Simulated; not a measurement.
## RbF (001) on SrMoO3(001): work function and capacitance

How does RbF (001) on SrMoO3(001) act as a gate dielectric or work-function layer?

Method: plane-wave DFT, PBE, built-in PAW.

## 1. Set-up

The cell holds 15 atoms: 3 Sr, 9 O and 3 Mo. Cell: a = 3.995 Å, b = 3.995 Å, c = 27.875 Å, α = 90.0°, β = 90.0°, γ = 90.0°. Vacuum lies along c.

## 2. The bare metal

The metal alone, strained to the film's lattice, gives the work function from which the change is counted. The dipole correction removes the false field that a one-sided slab makes across the periodic vacuum, so each face gets a flat vacuum level of its own.

The input, input.yaml:

```yaml
crystal:
  lattice:
    - [3.99515331, 0.0, 0.0]
    - [0.0, 3.99515331, 0.0]
    - [0.0, 0.0, 27.8749785553]
  atoms:
    - { symbol: Sr, position: [0.0, 0.0, 0.3228702035] }
    - { symbol: O, position: [0.5, 0.5, 0.3228702035] }
    - { symbol: Mo, position: [0.5, 0.5, 0.3937221221] }
    - { symbol: O, position: [0.0, 0.5, 0.3937221221] }
    - { symbol: O, position: [0.5, 0.0, 0.3937221221] }
    - { symbol: Sr, position: [0.0, 0.0, 0.4645740407] }
    - { symbol: O, position: [0.5, 0.5, 0.4645740407] }
    - { symbol: Mo, position: [0.5, 0.5, 0.5354259593] }
    - { symbol: O, position: [0.0, 0.5, 0.5354259593] }
    - { symbol: O, position: [0.5, 0.0, 0.5354259593] }
    - { symbol: Sr, position: [0.0, 0.0, 0.6062778779] }
    - { symbol: O, position: [0.5, 0.5, 0.6062778779] }
    - { symbol: Mo, position: [0.5, 0.5, 0.6771297965] }
    - { symbol: O, position: [0.0, 0.5, 0.6771297965] }
    - { symbol: O, position: [0.5, 0.0, 0.6771297965] }
kpoints:
  mp_grid: { grid: [8, 8, 1] }
hamiltonian:
  xc: pbe
scf:
  occupations: { method: fermi_dirac, width: 0.1 }
  convergence: { dr2_threshold: 1.0e-09 }
efield:
  axis: 3
  dipole_correction: true
  ramp_position: 0.97
  ramp_width: 0.06
relax:
  f_tol: 0.01
  max_steps: 90
  constraints: [{ sites: [0, 1, 2, 3, 4, 5, 6] }]
output:
  write_potential: true
  write_density: true
  volumetric_format: npy
```

Started as:

```sh
$ dft run input.yaml --threads 4 --pin off --max-ram 12288MiB --backend cpu --events-out ev --progress --plain --runs-dir out
```

Numbers of over 12 decimals in the logs are rounded to 6 here.

Log:

```text
Engine: dft, aarch64-unknown-linux-gnu
Pseudopotentials: kind: paw
Pseudopotential: Sr, paw, valence charge 10, recommended cutoff 420 eV (normal), Sr.paw
Pseudopotential: O, paw, valence charge 6, recommended cutoff 420 eV (normal), O.paw
Pseudopotential: Mo, paw, valence charge 14, recommended cutoff 420 eV (normal), Mo.paw
Functional definition: PBE
  parameter kappa = 0.804
  parameter beta = 0.066725
  exchange = pbe_x(kappa = kappa, mu = beta*pi^2/3)
  correlation = pbe_c(beta = beta)
Crystal: 15 atoms, lattice volume = 444.920 Å³
Basis set: ecut = 420 eV, 8709 PW (Γ), exchange–correlation on 54×54×384 points (8 copies of the dense FFT grid, shifted against one another)
Bands: 78, of which v1, the nominal top of the filled ones, is band 63 counted from 1 (62 counted from 0)
Symmetry: 8 space group operations
Space group: P4mm (ITA 99), of the structure as read, at distance tolerance 7.6e-5 Å
k-points: 15 of 64
Non-local potential: Sr, projectors of the file, l = 0: 3, l = 1: 2, l = 2: 2
Non-local potential: O, projectors of the file, l = 0: 2, l = 1: 2, l = 2: 1
Non-local potential: Mo, projectors of the file, l = 0: 3, l = 1: 2, l = 2: 2, l = 3: 1
PAW form: soft (Blöchl's): semilocal exchange-correlation on the pseudo side does not see the compensation charge
PAW one-centre angular grid: Sr, 110 points (default); XC on 64 Gauss nodes
PAW one-centre angular grid: O, 110 points (default); XC on 64 Gauss nodes
PAW one-centre angular grid: Mo, 590 points (default); XC on 64 Gauss nodes
Initial density: superposition of atomic densities (neutral atoms: chi_scale 0, normalization atom), corrected by the library's trained network
Initial wavefunctions: pseudopotential atomic-orbital guess
Functional: x = pbe(κ = 0.804, μ = 0.219515), c = pbe(β = 0.066725)
SCF iter   1: F=—  HF=-30618.909112 eV  |F-HF|=—  |Δ(HF+E_count)|=         —  Δρ=4.17e-3  dr2=2.61e-1  ethr=1.77e-3  p=-0.100 e·Å  D=-4.07e-2 V/Å  ΔV_dip=1.13 eV  dr2_dipole=1.29e-1  V_vac-E_F(+/−)=3.08/1.95 eV  ⟨swp⟩=14.6  Hψ=7145  notcnv=0  defer=5
efield: sawtooth ramp at fractional position 0.9700 (set: `efield.ramp_position`, or a place that a band, a saddle search or an elastic batch's reference lends), width 0.0600; the density the first Hamiltonian is built on has a dipole p = -0.100 e·Å; the dipole correction subtracts the counter field D = -4.07e-2 V/Å, which shifts the + side's vacuum level by +1.13 eV against the − side's; the planar-averaged density in the ramp window peaks in size at 2.6e-5 e/Å³
preconditioner: auto → LDOS  [metal: Δε(μ)=0.053 eV  Ē_g=12.198 eV  σ=0.100 eV  W_gap=0.13  n_scr=70 (ndim 8)  ℏωp=17.2 eV  f_vac=0.537  D(μ)=4.57/eV (n_scr^D=12)  β→1.0]
SCF iter   2: F=—  HF=-30618.906208 eV  |F-HF|=—  |Δ(HF+E_count)|=   2.90e-3  Δρ=3.43e-3  dr2=7.88e-2  ethr=2.07e-4  p=-0.078 e·Å  D=-3.17e-2 V/Å  ΔV_dip=0.88 eV  dr2_dipole=5.71e-3  V_vac-E_F(+/−)=2.94/2.05 eV  ⟨swp⟩=2.3  Hψ=2003  notcnv=0  defer=11
SCF iter   3: F=—  HF=-30618.898901 eV  |F-HF|=—  |Δ(HF+E_count)|=   7.31e-3  Δρ=8.98e-4  dr2=3.77e-3  ethr=6.26e-5  p=-0.074 e·Å  D=-3.02e-2 V/Å  ΔV_dip=0.84 eV  dr2_dipole=9.40e-5  V_vac-E_F(+/−)=2.90/2.06 eV  ⟨swp⟩=2.1  Hψ=1908  notcnv=0  defer=11
SCF iter   4: F=—  HF=-30618.898442 eV  |F-HF|=—  |Δ(HF+E_count)|=   4.59e-4  Δρ=2.06e-4  dr2=2.37e-4  ethr=2.99e-6  p=-0.074 e·Å  D=-2.99e-2 V/Å  ΔV_dip=0.83 eV  dr2_dipole=1.03e-4  V_vac-E_F(+/−)=2.90/2.07 eV  ⟨swp⟩=2.0  Hψ=1899  notcnv=0  defer=11
SCF iter   5: F=—  HF=-30618.898538 eV  |F-HF|=—  |Δ(HF+E_count)|=   9.66e-5  Δρ=6.63e-5  dr2=5.72e-5  ethr=1.88e-7  p=-0.072 e·Å  D=-2.92e-2 V/Å  ΔV_dip=0.81 eV  dr2_dipole=9.49e-8  V_vac-E_F(+/−)=2.90/2.08 eV  ⟨swp⟩=2.3  Hψ=1947  notcnv=0  defer=11
SCF iter   6: F=—  HF=-30618.900494 eV  |F-HF|=—  |Δ(HF+E_count)|=   1.96e-3  Δρ=2.42e-5  dr2=1.34e-5  ethr=4.54e-8  p=-0.071 e·Å  D=-2.88e-2 V/Å  ΔV_dip=0.80 eV  dr2_dipole=1.08e-6  V_vac-E_F(+/−)=2.89/2.09 eV  ⟨swp⟩=2.3  Hψ=2103  notcnv=0  defer=11
SCF iter   7: F=—  HF=-30618.900507 eV  |F-HF|=—  |Δ(HF+E_count)|=   1.32e-5  Δρ=2.42e-5  dr2=4.85e-6  ethr=1.06e-8  p=-0.070 e·Å  D=-2.84e-2 V/Å  ΔV_dip=0.79 eV  dr2_dipole=1.86e-6  V_vac-E_F(+/−)=2.89/2.10 eV  ⟨swp⟩=2.7  Hψ=1671  notcnv=0  defer=11
SCF iter   8: F=—  HF=-30618.901252 eV  |F-HF|=—  |Δ(HF+E_count)|=   7.45e-4  Δρ=1.29e-5  dr2=1.05e-6  ethr=3.85e-9  p=-0.069 e·Å  D=-2.81e-2 V/Å  ΔV_dip=0.78 eV  dr2_dipole=3.21e-7  V_vac-E_F(+/−)=2.90/2.11 eV  ⟨swp⟩=2.7  Hψ=1795  notcnv=0  defer=10
SCF iter   9: F=—  HF=-30618.901252 eV  |F-HF|=—  |Δ(HF+E_count)|=   2.67e-7  Δρ=4.84e-6  dr2=1.14e-7  ethr=8.36e-10  p=-0.069 e·Å  D=-2.80e-2 V/Å  ΔV_dip=0.78 eV  dr2_dipole=5.94e-12  V_vac-E_F(+/−)=2.89/2.11 eV  ⟨swp⟩=2.3  Hψ=1789  notcnv=0  defer=10
SCF iter  10: F=—  HF=-30618.901252 eV  |F-HF|=—  |Δ(HF+E_count)|=   1.00e-7  Δρ=1.63e-6  dr2=1.67e-8  ethr=9.04e-11  p=-0.069 e·Å  D=-2.80e-2 V/Å  ΔV_dip=0.78 eV  dr2_dipole=3.33e-10  V_vac-E_F(+/−)=2.90/2.11 eV  ⟨swp⟩=2.5  Hψ=1853  notcnv=0  defer=10
SCF iter  11: F=—  HF=-30618.901252 eV  |F-HF|=—  |Δ(HF+E_count)|=   1.32e-8  Δρ=6.39e-7  dr2=4.39e-9  ethr=1.32e-11  p=-0.069 e·Å  D=-2.80e-2 V/Å  ΔV_dip=0.78 eV  dr2_dipole=1.14e-9  V_vac-E_F(+/−)=2.90/2.11 eV  ⟨swp⟩=2.6  Hψ=1799  notcnv=0  defer=10
SCF iter  12: F=—  HF=-30618.901252 eV  |F-HF|=—  |Δ(HF+E_count)|=   2.62e-9  Δρ=2.26e-7  dr2=1.10e-9  ethr=3.48e-12  p=-0.069 e·Å  D=-2.80e-2 V/Å  ΔV_dip=0.78 eV  dr2_dipole=6.59e-10  V_vac-E_F(+/−)=2.89/2.11 eV  ⟨swp⟩=2.5  Hψ=1713  notcnv=0  defer=10
SCF iter  13: F=-30618.901252 eV  HF=-30618.901252 eV  |F-HF|=2.00e-10  |Δ(HF+E_count)|=  4.91e-10  Δρ=1.12e-7  dr2=1.91e-10  ethr=1.00e-12  p=-0.069 e·Å  D=-2.80e-2 V/Å  ΔV_dip=0.78 eV  dr2_dipole=9.86e-11  V_vac-E_F(+/−)=2.89/2.11 eV  ⟨swp⟩=9.1  Hψ=7415  notcnv=0
WARN: efield: at this solve's end the planar-averaged density reaches 1.13e-5 e/Å³ inside the ramp window [0.9341, 0.0659] (bound 1e-5 e/Å³); the window's nearer edge stands 7.16 Å from this solve's nearest atom along the axis. Its work functions, free energy, forces, stress, dipole, levels and responses can be off, and this figure does not tell by how much. A short vacuum, a low `basis.ecutwfc` or `basis.ecutrho_ratio` and negative occupations (`scf.occupations.method`) can put density there. See the manual's quickstart, § The vacuum guard
SCF 1 converged in 13 iterations: F = -30618.901252 eV  dr2 = 1.91e-10
  greatest PAW one-centre occupation: 0.998 electrons in one spin orbital (limit 2), on the Mo atom at site 7 (counted from 0), in its partial waves of l = 0
[...]
preconditioner: auto → LDOS  [metal: Δε(μ)=0.121 eV  Ē_g=12.249 eV  σ=0.100 eV  W_gap=0.28  n_scr=70 (ndim 8)  ℏωp=17.2 eV  f_vac=0.538  D(μ)=4.93/eV (n_scr^D=12)  β→1.0]
SCF iter   2: F=—  HF=-30618.994977 eV  |F-HF|=—  |Δ(HF+E_count)|=   8.47e-5  Δρ=1.78e-4  dr2=2.71e-4  ethr=4.10e-7  p=-0.078 e·Å  D=-3.17e-2 V/Å  ΔV_dip=0.88 eV  dr2_dipole=4.01e-5  V_vac-E_F(+/−)=2.99/2.11 eV  ⟨swp⟩=2.0  Hψ=2067  notcnv=0  defer=17
SCF iter   3: F=—  HF=-30618.994924 eV  |F-HF|=—  |Δ(HF+E_count)|=   5.31e-5  Δρ=2.75e-5  dr2=4.32e-6  ethr=2.15e-7  p=-0.079 e·Å  D=-3.20e-2 V/Å  ΔV_dip=0.89 eV  dr2_dipole=3.54e-7  V_vac-E_F(+/−)=3.00/2.11 eV  ⟨swp⟩=2.0  Hψ=1959  notcnv=0  defer=17
SCF iter   4: F=—  HF=-30618.997732 eV  |F-HF|=—  |Δ(HF+E_count)|=   2.81e-3  Δρ=1.66e-5  dr2=6.42e-7  ethr=3.43e-9  p=-0.079 e·Å  D=-3.20e-2 V/Å  ΔV_dip=0.89 eV  dr2_dipole=4.80e-8  V_vac-E_F(+/−)=3.00/2.11 eV  ⟨swp⟩=3.0  Hψ=2475  notcnv=0  defer=17
SCF iter   5: F=—  HF=-30618.997732 eV  |F-HF|=—  |Δ(HF+E_count)|=   2.04e-7  Δρ=6.33e-6  dr2=1.95e-7  ethr=5.10e-10  p=-0.079 e·Å  D=-3.20e-2 V/Å  ΔV_dip=0.89 eV  dr2_dipole=9.36e-8  V_vac-E_F(+/−)=3.00/2.11 eV  ⟨swp⟩=2.0  Hψ=1818  notcnv=0  defer=17
SCF iter   6: F=—  HF=-30618.997732 eV  |F-HF|=—  |Δ(HF+E_count)|=   7.11e-8  Δρ=2.33e-6  dr2=2.37e-8  ethr=1.55e-10  p=-0.079 e·Å  D=-3.20e-2 V/Å  ΔV_dip=0.89 eV  dr2_dipole=5.25e-9  V_vac-E_F(+/−)=3.00/2.11 eV  ⟨swp⟩=2.4  Hψ=1750  notcnv=0  defer=17
SCF iter   7: F=—  HF=-30618.997732 eV  |F-HF|=—  |Δ(HF+E_count)|=   4.87e-9  Δρ=7.97e-7  dr2=7.88e-9  ethr=1.88e-11  p=-0.079 e·Å  D=-3.20e-2 V/Å  ΔV_dip=0.89 eV  dr2_dipole=4.59e-9  V_vac-E_F(+/−)=3.00/2.11 eV  ⟨swp⟩=2.0  Hψ=1909  notcnv=0  defer=17
SCF iter   8: F=—  HF=-30618.997732 eV  |F-HF|=—  |Δ(HF+E_count)|=  5.31e-10  Δρ=2.06e-7  dr2=1.12e-9  ethr=6.25e-12  p=-0.079 e·Å  D=-3.20e-2 V/Å  ΔV_dip=0.89 eV  dr2_dipole=8.35e-10  V_vac-E_F(+/−)=3.00/2.11 eV  ⟨swp⟩=2.0  Hψ=1651  notcnv=0  defer=17
SCF iter   9: F=-30618.997732 eV  HF=-30618.997732 eV  |F-HF|=1.93e-10  |Δ(HF+E_count)|=  2.91e-11  Δρ=1.12e-7  dr2=1.49e-10  ethr=1.00e-12  p=-0.079 e·Å  D=-3.20e-2 V/Å  ΔV_dip=0.89 eV  dr2_dipole=9.88e-11  V_vac-E_F(+/−)=3.00/2.11 eV  ⟨swp⟩=8.1  Hψ=6994  notcnv=0
WARN: efield: at this solve's end the planar-averaged density reaches 1.10e-5 e/Å³ inside the ramp window [0.9341, 0.0659] (bound 1e-5 e/Å³); the window's nearer edge stands 7.14 Å from this solve's nearest atom along the axis. Its work functions, free energy, forces, stress, dipole, levels and responses can be off, and this figure does not tell by how much. A short vacuum, a low `basis.ecutwfc` or `basis.ecutrho_ratio` and negative occupations (`scf.occupations.method`) can put density there. See the manual's quickstart, § The vacuum guard
SCF 4 converged in 9 iterations: F = -30618.997732 eV  dr2 = 1.49e-10
relax step   4: F+E_penalty+E_count = -30618.99773211 eV  Δ(F+E_penalty+E_count) = -3.735e-4 eV  max|allowed force component| = 9.379e-3 eV/Å  Δτ_max = 0.0049 Å  (9 SCF iters, accepted)
NSCF: frozen V_eff on 15 k-points
the band table was solved once a step of the walk had ended and its energy, with any forces and stress, was formed, with the checks that follow a solve (6283 applications of the Hamiltonian). They found nothing against the state; the energy, forces and stress were not computed again (output.eigenvalues in the input reference)
WARN: The output density's exchange-correlation potential varies sharply where the density is thin. Do not read a vacuum level from v_tot or v_xc, or from such a field of the output density. On a cell that repeats whose density bears no net charge and no dipole along the vacuum's axis use v_es (v_loc + v_h of the components); under efield.dipole_correction with no amplitude use v_es + v_field, which holds any externa [...]
SCF converged after 9 iterations
Free energy (F): -30618.997732 eV
Harris-Foulkes:  -30618.997732 eV  (|F-HF|=1.93e-10)
Internal energy: -30618.822816 eV  (E = F + TS)
E sigma→0 (E₀):  -30618.910274 eV
Entropy (-TS):   -0.174916 eV (-11.661 meV/atom)
Fermi energy:    4.401130 eV
Dipole field:    D = -0.032015 V/Å  (p = -0.078718 e·Å, saw-weighted, corrected)
Work function:   Φ+ = 2.9979 eV   Φ− = 2.1054 eV
Levels:          The Fermi level and band energies are counted from a zero that moves with the ramp; work functions are not
Vacuum region:   at the solve's end the planar-averaged density reaches 1.10e-5 e/Å³ inside the ramp window [0.9341, 0.0659] (bound 1e-5 e/Å³)
--- Per-component energies (eV) ---
  E_band       = -1684.154612
  E_kinetic    = 3629.828364
  E_local      = -147897.119213  (includes V_loc(G=0)·N_el)
  E_nonlocal   = 1462.113257
  E_hartree    = 72005.182922
  E_xc         = -1733.835442
  E_vxc        = -2019.677516  (∫ρ·V_xc dr)
  E_paw        = -19107.306993  (= ΣΔE_a)
  E_vpaw       = -870.671589  (= ΣTr[D̂ρ^β])
  E_aug_tail   = 0.022133  (compensation charges beyond the density's cutoff)
  E_efield     = 0.001260  (sawtooth field / dipole correction)
  E_vefield    = 0.987861  (∫n·V_field dr)
  E_ewald      = 61022.290897
  E_smearing   = -0.174916  (= −TS)
  E_closure    = -0.000000  (closes the sum)
  Σ components = -30618.997732   (vs F -30618.997732, Δ=0.00e0)
--- Forces (eV/Å), atoms counted from 1 ---
  atom   1  Sr    -0.00000000     0.00000000     0.78771312
  atom   2  O      0.00000000     0.00000000    -1.01046733
  atom   3  Mo     0.00000000     0.00000000    -0.29236318
  atom   4  O      0.00000000     0.00000000    -0.05370408
  atom   5  O     -0.00000000     0.00000000    -0.05370408
  atom   6  Sr    -0.00000000     0.00000000     0.18118846
  atom   7  O     -0.00000000     0.00000000     0.45281750
  atom   8  Mo     0.00000000     0.00000000     0.00203853
  atom   9  O     -0.00000000     0.00000000    -0.00802485
  atom  10  O     -0.00000000     0.00000000    -0.00802485
  atom  11  Sr    -0.00000000     0.00000000     0.00937874
  atom  12  O      0.00000000     0.00000000    -0.00553085
  atom  13  Mo    -0.00000000     0.00000000     0.00878542
  atom  14  O     -0.00000000     0.00000000    -0.00504255
  atom  15  O     -0.00000000     0.00000000    -0.00504255
  max |Σ_I F_I| component: 1.74e-5 eV/Å
--- Band table (eV; the first three rows and the last of 15) ---
  k-point 0: bands = [... 59 lower, 0.8681, 2.5205, 2.6516, 2.9034, 2.9034, 2.9397, 3.9454, 3.9454, ... 11 higher]
  k-point 1: bands = [... 59 lower, 0.7292, 2.8946, 2.9979, 3.1017, 3.2335, 3.4046, 3.9590, 4.0361, ... 11 higher]
  k-point 2: bands = [... 59 lower, 0.8505, 2.9506, 3.8907, 3.9251, 4.0110, 4.0622, 4.2993, 4.4523, ... 11 higher]
  k-point 14: bands = [... 59 lower, 1.6360, 5.2297, 5.2297, 5.5914, 5.5914, 5.8280, 5.8828, 5.9796, ... 11 higher]
--- Relaxed structure (4 steps of the walk, 4 accepted, 0 SCFs on fresh bases) ---
  F+E_penalty+E_count = -30618.99773211 eV   max|allowed force component| = 9.379e-3 eV/Å
  atoms:
    - { symbol: Sr, position: [0.0, 0.0, 0.3228702035] }
    - { symbol: O, position: [0.5, 0.5, 0.3228702035] }
    - { symbol: Mo, position: [0.5, 0.5, 0.3937221221] }
    - { symbol: O, position: [0.0, 0.5, 0.3937221221] }
    - { symbol: O, position: [0.5, 0.0, 0.3937221221] }
    - { symbol: Sr, position: [0.0, 0.0, 0.4645740407] }
    - { symbol: O, position: [0.5, 0.5, 0.4645740407] }
    - { symbol: Mo, position: [0.5, 0.5, 0.534948] }
    - { symbol: O, position: [0, 0.5, 0.535120] }
    - { symbol: O, position: [0.5, 0.0, 0.535120] }
    - { symbol: Sr, position: [0, 0.0, 0.612254] }
    - { symbol: O, position: [0.5, 0.5, 0.606443] }
    - { symbol: Mo, position: [0.5, 0.5, 0.675793] }
    - { symbol: O, position: [0, 0.5, 0.677937] }
    - { symbol: O, position: [0.5, 0.0, 0.677937] }
```

Elapsed: 76 s, on 4 threads of Arm Neoverse V1, shared host; peak memory 1.2 GiB.

This run has no spin polarisation, although Mo can carry a moment.

The steps of the relaxation:

```
step  energy less that of the first step (eV)  largest force component (eV/Å)
   1                                   0.0000                          1.6553
   2                                  -0.0795                          0.4543
   3                                  -0.0961                          0.0500
   4                                  -0.0965                          0.0094
```

Forces are held to the 8 operations that the run works with; a distortion that breaks them can't arise in this run.

The atoms that moved most (Å):

```
atom     dx     dy      dz  length
Sr11  0.000  0.000   0.167   0.167
Mo13  0.000  0.000  -0.037   0.037
 O15  0.000  0.000   0.023   0.023
 O14  0.000  0.000   0.023   0.023
 Mo8  0.000  0.000  -0.013   0.013
  O9  0.000  0.000  -0.009   0.009
 O10  0.000  0.000  -0.009   0.009
```

Numbers from this step:

```yaml
energy_at_zero_smearing: -30618.9103 eV
work_function_upper_face: 2.998 eV
work_function_lower_face: 2.105 eV
dipole_along_the_normal: -0.07872 e·Å
step_between_the_vacuum_levels: 0.8925 eV
```

Running mean over 3.95 and then 2.825 Å of the planar mean; the ramp of the sawtooth is left out. Table of electron's electrostatic potential energy less the Fermi level by z:

```
z (Å)  electron's electrostatic potential energy less the Fermi level (eV)
  3.5                                                                 2.06
  4.0                                                                 2.02
  4.5                                                                 1.94
  5.0                                                                 1.81
  5.5                                                                 1.49
  6.0                                                                0.776
  6.5                                                               -0.220
  7.0                                                                -1.33
  7.5                                                                -2.61
  8.0                                                                -4.19
  8.5                                                                -5.76
  9.0                                                                -7.01
  9.5                                                                -8.04
 10.0                                                                -8.95
 10.5                                                                -9.57
 11.0                                                                -9.81
 11.5                                                                -9.86
 12.0                                                                -9.88
 12.5                                                                -9.87
 13.0                                                                -9.83
 13.5                                                                -9.72
 14.0                                                                -9.60
 14.5                                                                -9.52
 15.0                                                                -9.49
 15.5                                                                -9.49
 16.0                                                                -9.50
 16.5                                                                -9.56
 17.0                                                                -9.52
 17.5                                                                -9.21
 18.0                                                                -8.46
 18.5                                                                -7.39
 19.0                                                                -6.16
 19.5                                                                -4.64
 20.0                                                                -2.83
 20.5                                                                -1.10
 21.0                                                                0.249
 21.5                                                                 1.36
 22.0                                                                 2.26
 22.5                                                                 2.79
 23.0                                                                 2.96
 23.5                                                                 2.99
 24.0                                                                 2.99
 24.5                                                                 2.99
```

The relaxation took 4 steps and lowered the energy by 0.096 eV; the largest force on the free atoms ends at 0.0094 eV/Å.

The work function of the upper face is 3.00 eV.

[end of part 1 of 5]

[Logs are printed without paths, hosts, clocks, repeated set-up lines and the standing remarks that a program may print on its own settings, such as how far it seeks lower states.]

[Hosts, paths, dates, database ids (printed as entryN), source tags and the programs' standing remarks are cut or masked in the printed files.]

[Maps of the electrostatic potential energy from the program leave out the sawtooth potential of an applied field or a dipole correction, so their vacuum need not be flat; planar profiles and work functions include it.]
